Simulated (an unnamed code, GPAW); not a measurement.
# Na/Al(111): converging a work function

Wanted: a convergence study on the slab Na/Al(111).

Method: unnamed-code plane waves; slab in vacuum with a dipole correction, relaxation; PAW set soft_1, in the first sound run; inputs show where later runs differ, in GPAW 26.7.0 and the unnamed code.

### 1. Set-up

The cell holds 17 atoms: 16 Al and 1 Na. Its edges and angles: a = 5.728 Å, b = 5.728 Å, c = 23.534 Å, α = 90.0°, β = 90.0°, γ = 60.0°. Vacuum lies along c.

### 2. Relaxing the atoms

The atoms are relaxed first, since the surface dipole, and with it the work function, follows the positions of the outer layers. The lowest 8 atoms are held at bulk positions and keep their forces.

File input.yaml:

```yaml
crystal:
  lattice:
    - [5.7275649276, 0.0, 0.0]
    - [2.8637824638, 4.9602167291, 0.0]
    - [0.0, 0.0, 23.5342168626]
  atoms:
    - { symbol: Al, position: [0.0, 0.0, 0.2974392579] }
    - { symbol: Al, position: [0.1666666666, 0.1666666666, 0.3967953829] }
    - { symbol: Al, position: [0.3333333334, 0.3333333334, 0.4961515078] }
    - { symbol: Al, position: [0.0, 0.0, 0.5955076327] }
    - { symbol: Al, position: [0.0, 0.5, 0.2974392579] }
    - { symbol: Al, position: [0.1666666667, 0.6666666666, 0.3967953829] }
    - { symbol: Al, position: [0.3333333334, 0.8333333334, 0.4961515078] }
    - { symbol: Al, position: [0.0, 0.5, 0.5955076327] }
    - { symbol: Al, position: [0.5, 0.0, 0.2974392579] }
    - { symbol: Al, position: [0.6666666666, 0.1666666666, 0.3967953829] }
    - { symbol: Al, position: [0.8333333334, 0.3333333334, 0.4961515078] }
    - { symbol: Al, position: [0.5, 0.0, 0.5955076327] }
    - { symbol: Al, position: [0.5, 0.5, 0.2974392579] }
    - { symbol: Al, position: [0.6666666666, 0.6666666666, 0.3967953829] }
    - { symbol: Al, position: [0.8333333333, 0.8333333334, 0.4961515078] }
    - { symbol: Al, position: [0.5, 0.5, 0.5955076327] }
    - { symbol: Na, position: [0.3333333333, 0.3333333333, 0.7025607421] }
kpoints:
  mp_grid: { grid: [7, 7, 1] }
hamiltonian:
  xc: pbe
  pseudopotentials: { kind: paw, paw: { folder: soft_1 } }
scf:
  occupations: { method: fermi_dirac, width: 0.1 }
efield:
  axis: 3
  dipole_correction: true
  ramp_width: 0.05
relax:
  f_tol: 0.02
  max_steps: 60
  constraints: [{ sites: [0, 1, 4, 5, 8, 9, 12, 13] }]
output:
  write_potential: true
  write_density: true
  volumetric_format: npy
```

Run with:

```bash
$ dft run input.yaml --threads 4 --pin off --max-ram 8192MiB --backend cpu --events-out ev --progress --plain --runs-dir out
```

Numbers of over 12 decimals in the logs are rounded to 6 here.

The log of the run:

```text
Engine: dft, aarch64-unknown-linux-gnu
Pseudopotentials: kind: paw
Pseudopotential: Al, paw, valence charge 3, recommended cutoff 420 eV (normal), soft_1/Al.paw
Pseudopotential: Na, paw, valence charge 9, recommended cutoff 420 eV (normal), soft_1/Na.paw
Functional definition: PBE
  parameter kappa = 0.804
  parameter beta = 0.066725
  exchange = pbe_x(kappa = kappa, mu = beta*pi^2/3)
  correlation = pbe_c(beta = beta)
Crystal: 17 atoms, lattice volume = 668.606 Å³
Basis set: ecut = 420 eV, 13219 PW (Γ), exchange–correlation on 80×80×320 points (8 copies of the dense FFT grid, shifted against one another)
Bands: 46, of which v1, the nominal top of the filled ones, is band 29 counted from 1 (28 counted from 0)
Symmetry: 6 space group operations
Space group: P3m1 (ITA 156), of the structure as read, at distance tolerance 8.7e-5 Å
k-points: 8 of 49 (time reversal used)
Non-local potential: Al, projectors of the file, l = 0: 2, l = 1: 2, l = 2: 1
Non-local potential: Na, projectors of the file, l = 0: 3, l = 1: 2, l = 2: 1
PAW form: soft (Blöchl's): semilocal exchange-correlation on the pseudo side does not see the compensation charge
PAW one-centre angular grid: Al, 110 points (default); XC on 64 Gauss nodes
PAW one-centre angular grid: Na, 110 points (default); XC on 64 Gauss nodes
Initial density: superposition of atomic densities (neutral atoms: chi_scale 0, normalization atom)
Initial wavefunctions: pseudopotential atomic-orbital guess
Functional: x = pbe(κ = 0.804, μ = 0.219515), c = pbe(β = 0.066725)
SCF iter   1: F=—  HF=-10087.313809 eV  |F-HF|=—  |Δ(HF+E_count)|=         —  Δρ=1.79e-2  dr2=2.58e1  ethr=3.10e-3  p=-0.000 e·Å  D=-2.12e-7 V/Å  ΔV_dip=0.00 eV  dr2_dipole=1.11e0  V_vac-E_F(+/−)=6.49/6.49 eV  ⟨swp⟩=11.6  Hψ=2201  notcnv=0  defer=1
efield: sawtooth ramp at fractional position 0.9750 (placed from the atoms, in the widest stretch of the axis that holds none; the zero of the levels goes with the place), width 0.0500; the density the first Hamiltonian is built on has a dipole p = -0.000 e·Å; the dipole correction subtracts the counter field D = -2.12e-7 V/Å, which shifts the + side's vacuum level by +0.00 eV against the − side's; the planar-averaged density in the ramp window peaks in size at 7.9e-7 e/Å³
preconditioner: auto → LDOS  [metal: Δε(μ)=0.032 eV  Ē_g=6.533 eV  σ=0.100 eV  W_gap=0.08  n_scr=66 (ndim 8)  ℏωp=10.1 eV  f_vac=0.415  D(μ)=7.89/eV (n_scr^D=40)  β→1.0]
SCF iter   2: F=—  HF=-10085.185932 eV  |F-HF|=—  |Δ(HF+E_count)|=    2.13e0  Δρ=1.13e-2  dr2=3.75e1  ethr=3.10e-3  p=0.758 e·Å  D=2.05e-1 V/Å  ΔV_dip=-4.83 eV  dr2_dipole=3.26e1  V_vac-E_F(+/−)=-0.37/4.46 eV  ⟨swp⟩=15.0  Hψ=3108  notcnv=0  defer=14  recentre
SCF iter   3: F=—  HF=-10084.692202 eV  |F-HF|=—  |Δ(HF+E_count)|=   4.94e-1  Δρ=8.19e-3  dr2=7.40e0  ethr=3.10e-3  p=0.108 e·Å  D=2.93e-2 V/Å  ΔV_dip=-0.69 eV  dr2_dipole=9.77e-1  V_vac-E_F(+/−)=4.65/5.33 eV  ⟨swp⟩=12.5  Hψ=2001  notcnv=1  defer=2
SCF iter   4: F=—  HF=-10083.734622 eV  |F-HF|=—  |Δ(HF+E_count)|=   9.58e-1  Δρ=1.29e-3  dr2=3.16e-1  ethr=3.10e-3  p=0.078 e·Å  D=2.10e-2 V/Å  ΔV_dip=-0.49 eV  dr2_dipole=2.51e-1  V_vac-E_F(+/−)=3.70/4.20 eV  ⟨swp⟩=6.2  Hψ=847  notcnv=0  defer=13
SCF iter   5: F=—  HF=-10083.680732 eV  |F-HF|=—  |Δ(HF+E_count)|=   5.39e-2  Δρ=6.17e-4  dr2=8.09e-2  ethr=5.54e-4  p=0.174 e·Å  D=4.72e-2 V/Å  ΔV_dip=-1.11 eV  dr2_dipole=7.12e-2  V_vac-E_F(+/−)=3.03/4.14 eV  ⟨swp⟩=6.6  Hψ=760  notcnv=0  defer=10
SCF iter   6: F=—  HF=-10083.663656 eV  |F-HF|=—  |Δ(HF+E_count)|=   1.71e-2  Δρ=4.10e-4  dr2=7.75e-3  ethr=1.42e-4  p=0.316 e·Å  D=8.54e-2 V/Å  ΔV_dip=-2.01 eV  dr2_dipole=3.68e-3  V_vac-E_F(+/−)=2.10/4.11 eV  ⟨swp⟩=5.4  Hψ=725  notcnv=0  defer=7
SCF iter   7: F=—  HF=-10083.664226 eV  |F-HF|=—  |Δ(HF+E_count)|=   5.70e-4  Δρ=1.82e-4  dr2=1.26e-2  ethr=1.36e-5  p=0.355 e·Å  D=9.61e-2 V/Å  ΔV_dip=-2.26 eV  dr2_dipole=1.13e-2  V_vac-E_F(+/−)=1.81/4.07 eV  ⟨swp⟩=4.1  Hψ=808  notcnv=0  defer=4
SCF iter   8: F=—  HF=-10083.662997 eV  |F-HF|=—  |Δ(HF+E_count)|=   1.23e-3  Δρ=4.32e-5  dr2=6.73e-4  ethr=1.36e-5  p=0.336 e·Å  D=9.11e-2 V/Å  ΔV_dip=-2.14 eV  dr2_dipole=5.01e-4  V_vac-E_F(+/−)=1.93/4.07 eV  ⟨swp⟩=1.4  Hψ=394  notcnv=0  defer=4
SCF iter   9: F=—  HF=-10083.663277 eV  |F-HF|=—  |Δ(HF+E_count)|=   2.81e-4  Δρ=1.24e-5  dr2=5.53e-6  ethr=1.18e-6  p=0.323 e·Å  D=8.75e-2 V/Å  ΔV_dip=-2.06 eV  dr2_dipole=2.65e-8  V_vac-E_F(+/−)=2.01/4.07 eV  ⟨swp⟩=3.2  Hψ=548  notcnv=0  defer=4
SCF iter  10: F=-10083.663272 eV  HF=-10083.663283 eV  |F-HF|=1.07e-5  |Δ(HF+E_count)|=   5.92e-6  Δρ=4.99e-6  dr2=5.75e-6  ethr=9.70e-9  p=0.323 e·Å  D=8.75e-2 V/Å  ΔV_dip=-2.06 eV  dr2_dipole=5.69e-6  V_vac-E_F(+/−)=2.01/4.07 eV  ⟨swp⟩=14.2  Hψ=3229  notcnv=0
SCF 1 converged in 10 iterations: F = -10083.663272 eV  dr2 = 5.75e-6
  Residual-converged pass: ⟨swp⟩=1.1  Hψ=401  notcnv=0  max |occ|·‖R‖ = 7.0e-9 eV (tolerance 1.0e-8 eV)  dr2=5.75e-6  dr2_onsite=5.30e-9  max |Δocc| = 3.1e-11
  greatest PAW one-centre occupation: 0.999 electrons in one spin orbital (limit 2), on the Na atom at site 16 (counted from 0), in its partial waves of l = 0
relax step   1: F+E_penalty+E_count = -10083.66327246 eV  Δ(F+E_penalty+E_count) = +0.000e0 eV  max|allowed force component| = 2.493e-1 eV/Å  Δτ_max = 0.0000 Å  (10 SCF iters, dr2 threshold 1.00e-5 eV, accepted)
Initial density: handed on by an earlier stage of this run
Initial wavefunctions: those handed on with the density
iter 1 solved again at ethr=4.12e-5 eV; its pass at ethr=3.10e-3 eV (dr2=2.35e-2 eV) is discarded
SCF iter   1: F=—  HF=-10083.687135 eV  |F-HF|=—  |Δ(HF+E_count)|=         —  Δρ=6.64e-4  dr2=2.20e-2  ethr=4.12e-5  p=0.323 e·Å  D=8.75e-2 V/Å  ΔV_dip=-2.06 eV  dr2_dipole=2.00e-3  V_vac-E_F(+/−)=2.01/4.07 eV  ⟨swp⟩=2.2  Hψ=1244  notcnv=0  defer=4
efield: sawtooth ramp at fractional position 0.9750 (handed on by an earlier solve), width 0.0500; the density the first Hamiltonian is built on has a dipole p = 0.323 e·Å; the dipole correction subtracts the counter field D = 8.75e-2 V/Å, which shifts the + side's vacuum level by -2.06 eV against the − side's; the planar-averaged density in the ramp window peaks in size at 7.3e-6 e/Å³
preconditioner: auto → LDOS  [metal: Δε(μ)=0.021 eV  Ē_g=6.081 eV  σ=0.100 eV  W_gap=0.05  n_scr=66 (ndim 8)  ℏωp=10.1 eV  f_vac=0.443  D(μ)=8.90/eV (n_scr^D=52)  β→1.0]
[...]
SCF iter   4: F=—  HF=-10083.689074 eV  |F-HF|=—  |Δ(HF+E_count)|=   3.11e-7  Δρ=8.31e-6  dr2=1.64e-6  ethr=3.83e-8  p=0.320 e·Å  D=8.65e-2 V/Å  ΔV_dip=-2.04 eV  dr2_dipole=1.72e-8  V_vac-E_F(+/−)=2.03/4.07 eV  ⟨swp⟩=2.0  Hψ=588  notcnv=0  defer=5
SCF iter   5: F=-10083.689074 eV  HF=-10083.689074 eV  |F-HF|=7.63e-9  |Δ(HF+E_count)|=   5.24e-7  Δρ=2.40e-6  dr2=1.62e-7  ethr=1.94e-9  p=0.320 e·Å  D=8.65e-2 V/Å  ΔV_dip=-2.04 eV  dr2_dipole=8.44e-11  V_vac-E_F(+/−)=2.03/4.07 eV  ⟨swp⟩=12.5  Hψ=2898  notcnv=0
SCF 3 converged in 5 iterations: F = -10083.689074 eV  dr2 = 1.62e-7
relax step   3: F+E_penalty+E_count = -10083.68907424 eV  Δ(F+E_penalty+E_count) = -5.130e-3 eV  max|allowed force component| = 2.386e-2 eV/Å  Δτ_max = 0.0377 Å  (5 SCF iters, dr2 threshold 1.10e-6 eV, accepted)
SCF iter   1: F=—  HF=-10083.689315 eV  |F-HF|=—  |Δ(HF+E_count)|=         —  Δρ=8.38e-5  dr2=3.10e-4  ethr=3.06e-6  p=0.320 e·Å  D=8.65e-2 V/Å  ΔV_dip=-2.04 eV  dr2_dipole=2.62e-6  V_vac-E_F(+/−)=2.03/4.06 eV  ⟨swp⟩=2.2  Hψ=849  notcnv=0  defer=4
efield: sawtooth ramp at fractional position 0.9750 (handed on by an earlier solve), width 0.0500; the density the first Hamiltonian is built on has a dipole p = 0.320 e·Å; the dipole correction subtracts the counter field D = 8.65e-2 V/Å, which shifts the + side's vacuum level by -2.04 eV against the − side's; the planar-averaged density in the ramp window peaks in size at 8.4e-6 e/Å³
preconditioner: auto → LDOS  [metal: Δε(μ)=0.033 eV  Ē_g=6.076 eV  σ=0.100 eV  W_gap=0.08  n_scr=66 (ndim 8)  ℏωp=10.1 eV  f_vac=0.441  D(μ)=8.90/eV (n_scr^D=52)  β→1.0]
SCF iter   2: F=—  HF=-10083.689280 eV  |F-HF|=—  |Δ(HF+E_count)|=   3.48e-5  Δρ=3.03e-5  dr2=1.38e-5  ethr=5.44e-7  p=0.319 e·Å  D=8.63e-2 V/Å  ΔV_dip=-2.03 eV  dr2_dipole=2.36e-6  V_vac-E_F(+/−)=2.03/4.06 eV  ⟨swp⟩=2.1  Hψ=490  notcnv=0  defer=4
SCF iter   3: F=—  HF=-10083.689315 eV  |F-HF|=—  |Δ(HF+E_count)|=   3.51e-5  Δρ=1.08e-5  dr2=3.30e-6  ethr=2.43e-8  p=0.319 e·Å  D=8.64e-2 V/Å  ΔV_dip=-2.03 eV  dr2_dipole=7.72e-8  V_vac-E_F(+/−)=2.03/4.06 eV  ⟨swp⟩=2.8  Hψ=762  notcnv=0  defer=4
SCF iter   4: F=—  HF=-10083.689315 eV  |F-HF|=—  |Δ(HF+E_count)|=   1.12e-7  Δρ=2.10e-6  dr2=1.09e-7  ethr=5.79e-9  p=0.319 e·Å  D=8.64e-2 V/Å  ΔV_dip=-2.03 eV  dr2_dipole=3.83e-9  V_vac-E_F(+/−)=2.03/4.06 eV  ⟨swp⟩=2.2  Hψ=519  notcnv=0  defer=4
SCF iter   5: F=-10083.689315 eV  HF=-10083.689315 eV  |F-HF|=1.57e-9  |Δ(HF+E_count)|=   6.92e-8  Δρ=7.06e-7  dr2=1.57e-8  ethr=1.75e-10  p=0.319 e·Å  D=8.64e-2 V/Å  ΔV_dip=-2.03 eV  dr2_dipole=2.39e-9  V_vac-E_F(+/−)=2.03/4.06 eV  ⟨swp⟩=11.4  Hψ=2620  notcnv=0
SCF 4 converged in 5 iterations: F = -10083.689315 eV  dr2 = 1.57e-8
relax step   4: F+E_penalty+E_count = -10083.68931495 eV  Δ(F+E_penalty+E_count) = -2.407e-4 eV  max|allowed force component| = 3.510e-3 eV/Å  Δτ_max = 0.0160 Å  (5 SCF iters, accepted)
NSCF: frozen V_eff on 8 k-points
the band table was solved once a step of the walk had ended and its energy, with any forces and stress, was formed, with the checks that follow a solve (2467 applications of the Hamiltonian). They found nothing against the state; the energy, forces and stress were not computed again (output.eigenvalues in the input reference)
WARN: The output density's exchange-correlation potential varies sharply where the density is thin. Do not read a vacuum level from v_tot or v_xc, or from such a field of the output density. On a cell that repeats whose density bears no net charge and no dipole along the vacuum's axis use v_es (v_loc + v_h of the components); under efield.dipole_correction with no amplitude use v_es + v_field, which holds any externa [...]
SCF converged after 5 iterations
Free energy (F): -10083.689315 eV
Harris-Foulkes:  -10083.689315 eV  (|F-HF|=1.57e-9)
Internal energy: -10083.403657 eV  (E = F + TS)
E sigma→0 (E₀):  -10083.546486 eV
Entropy (-TS):   -0.285658 eV (-16.803 meV/atom)
Fermi energy:    1.596366 eV
Dipole field:    D = 0.086480 V/Å  (p = 0.319539 e·Å, saw-weighted, corrected)
Work function:   Φ+ = 2.0291 eV   Φ− = 4.0646 eV
Levels:          The Fermi level and band energies are counted from a zero that moves with the ramp; work functions are not
--- Per-component energies (eV) ---
  E_band       = -371.066321
  E_kinetic    = 458.303186
  E_local      = -12311.240442  (includes V_loc(G=0)·N_el)
  E_nonlocal   = 439.118289
  E_hartree    = 5848.713604
  E_xc         = -630.575488
  E_vxc        = -501.622546  (∫ρ·V_xc dr)
  E_paw        = -7803.379481  (= ΣΔE_a)
  E_vpaw       = -154.538644  (= ΣTr[D̂ρ^β])
  E_aug_tail   = -0.000019  (compensation charges beyond the density's cutoff)
  E_efield     = 0.013817  (sawtooth field / dipole correction)
  E_vefield    = 1.493060  (∫n·V_field dr)
  E_ewald      = 3915.642877
  E_smearing   = -0.285658  (= −TS)
  E_closure    = -0.000000  (closes the sum)
  Σ components = -10083.689315   (vs F -10083.689315, Δ=0.00e0)
--- Forces (eV/Å), atoms counted from 1 ---
  atom   1  Al     0.00000000    -0.00000000    -0.04131377
  atom   2  Al     0.00756596     0.00436821     0.04224612
  atom   3  Al     0.00000000     0.00000000     0.00350995
  atom   4  Al     0.00000000     0.00000000     0.00122332
  atom   5  Al    -0.00382912     0.00221074    -0.04864306
  atom   6  Al    -0.00000000    -0.00873642     0.04224612
  atom   7  Al     0.00004375    -0.00002526    -0.00073930
  atom   8  Al    -0.00094587     0.00054610    -0.00042808
  atom   9  Al     0.00000000    -0.00442149    -0.04864306
  atom  10  Al    -0.00756596     0.00436821     0.04224612
  atom  11  Al    -0.00000000     0.00005052    -0.00073930
  atom  12  Al     0.00000000    -0.00109220    -0.00042808
  atom  13  Al     0.00382912     0.00221074    -0.04864306
  atom  14  Al     0.00000000     0.00000000     0.06050539
  atom  15  Al    -0.00004375    -0.00002526    -0.00073930
  atom  16  Al     0.00094587     0.00054610    -0.00042808
  atom  17  Na    -0.00000000     0.00000000    -0.00129194
  max |Σ_I F_I| component: 6.00e-5 eV/Å
--- Band table (eV; the first three rows and the last of 8) ---
  k-point 0: bands = [... 25 lower, -0.3827, -0.3827, 0.5872, 1.3975, 1.3975, 1.4258, 1.6274, 1.6274, ... 13 higher]
  k-point 1: bands = [... 25 lower, 0.2588, 0.2667, 0.6997, 0.8766, 0.8882, 1.1213, 1.9964, 2.2366, ... 13 higher]
  k-point 2: bands = [... 25 lower, 0.4645, 0.9779, 1.0728, 1.4437, 1.4513, 1.5630, 2.3398, 2.5279, ... 13 higher]
  k-point 7: bands = [... 25 lower, 0.8478, 0.9296, 1.9543, 2.4439, 2.5078, 2.5978, 2.9828, 3.0577, ... 13 higher]
--- Relaxed structure (4 steps of the walk, 4 accepted, 0 SCFs on fresh bases) ---
  F+E_penalty+E_count = -10083.68931495 eV   max|allowed force component| = 3.510e-3 eV/Å
  atoms:
    - { symbol: Al, position: [1.6326809185497756e-17, 1.7287209725322222e-17, 0.297439] }
    - { symbol: Al, position: [0.166667, 0.166667, 0.396795] }
    - { symbol: Al, position: [0.333333, 0.333333, 0.495658] }
    - { symbol: Al, position: [1.6326809185497756e-17, 1.7287209725322222e-17, 0.599371] }
    - { symbol: Al, position: [0.0, 0.5, 0.297439] }
    - { symbol: Al, position: [0.166667, 0.666667, 0.396795] }
    - { symbol: Al, position: [0.331496, 0.834252, 0.495528] }
    - { symbol: Al, position: [-0.00333172, 0.501666, 0.594577] }
    - { symbol: Al, position: [0.5, 1.7287209725322222e-17, 0.297439] }
    - { symbol: Al, position: [0.666667, 0.166667, 0.396795] }
    - { symbol: Al, position: [0.834252, 0.331496, 0.495528] }
    - { symbol: Al, position: [0.501666, -0.00333172, 0.594577] }
    - { symbol: Al, position: [0.5, 0.5, 0.297439] }
    - { symbol: Al, position: [0.666667, 0.666667, 0.396795] }
    - { symbol: Al, position: [0.834252, 0.834252, 0.495528] }
    - { symbol: Al, position: [0.501666, 0.501666, 0.594577] }
    - { symbol: Na, position: [0.333333, 0.333333, 0.705903] }
```

Run time: 29 s. Hardware: 4 threads of Arm Neoverse V1, shared host; peak memory 1 GiB.

Step by step:

```csv
step,energy less that of the first step (eV),largest force component (eV/Å)
1,0.0000,0.2493
2,-0.0207,0.1329
3,-0.0258,0.0239
4,-0.0260,0.0035
```

Forces are held to the 6 operations that the run works with; a distortion that breaks them can't arise in this run.

The atoms that moved most (Å):

```csv
atom,dx,dy,dz,length
Al4,0.000,0.000,0.091,0.091
Na17,0.000,0.000,0.079,0.079
Al8,-0.014,0.008,-0.022,0.027
Al16,0.014,0.008,-0.022,0.027
Al12,0.000,-0.017,-0.022,0.027
Al7,-0.008,0.005,-0.015,0.017
Al11,0.000,-0.009,-0.015,0.017
Al15,0.008,0.005,-0.015,0.017
```

This step gave:

| Quantity | Value |
| --- | --- |
| free energy | -10083.6893 eV |
| smearing term TS | 0.2857 eV |
| symmetry operations | 6 |
| upper work function | 2.029 eV |
| lower work function | 4.065 eV |
| dipole along the normal | 0.3195 e·Å |
| dipole field | 0.08648 V/Å |
| vacuum level above | 3.626 eV |
| vacuum level below | 5.661 eV |

The electrostatic potential energy of an electron (with the applied field's), less the Fermi level, planar mean oscillates, so the rows of the table below give means over windows of 1 Å about each position, cut where the curve ends. Its maxima inside the range that stand out by 2 % of the span (Å: eV): 0.7: 4.06, 7.1: -5.43, 8.2: -0.541, 9.3: -5.60, 10.4: -0.586, 11.6: -5.55, 12.8: -0.401, 14.0: -5.45, 15.6: 2.23. Its minima: 6.6: -6.05, 7.4: -6.12, 9.0: -6.18, 9.7: -6.20, 11.3: -6.20, 12.1: -6.14, 13.7: -6.07, 14.4: -6.00, 16.6: -1.65.

Table of electrostatic potential energy of an electron (with the applied field's), less the Fermi level, planar mean by z; means over each step:

z (Å), electrostatic potential energy of an electron (with the applied field's), less the Fermi level, planar mean (eV) and a bar from the least value:
```
        0       3.49 ############################
        1       4.05 ##############################
        2       4.06 ##############################
        3       4.06 ##############################
        4       4.03 ##############################
        5       3.59 #############################
        6      -0.73 ###############
        7      -5.78 
        8      -2.26 ###########
        9      -5.31 #
       10      -3.90 ######
       11      -3.90 ######
       12      -5.32 #
       13      -2.09 ###########
       14      -5.75 
       15      -1.06 ##############
       16       1.07 #####################
       17      -0.31 #################
       18       1.61 #######################
       19       1.93 #######################
       20       2.01 ########################
       21       2.03 ########################
       22       2.03 ########################
       23       2.22 ########################
```

Valence density, planar mean against z:

```csv
z (Å),"valence density, planar mean (e/Å³)"
2,7.0e-6
3,8.4e-5
4,0.00102
5,0.0124
6,0.104
7,0.184
8,0.176
9,0.181
10,0.185
11,0.184
12,0.181
13,0.173
14,0.182
15,0.119
16,0.0600
17,0.160
18,0.00396
19,0.00110
20,2.6e-4
21,5.8e-5
22,1.1e-5
```

The relaxation lowered the energy of the cell by 0.0260 eV.

(Continued in part 2 of 3.)

[Logs are printed without paths, hosts, clocks, repeated set-up lines and the standing remarks that a program may print on its own settings, such as how far it seeks lower states.]

[Hosts, paths, dates, database ids (printed as entryN), source tags and the programs' standing remarks are cut or masked in the printed files.]
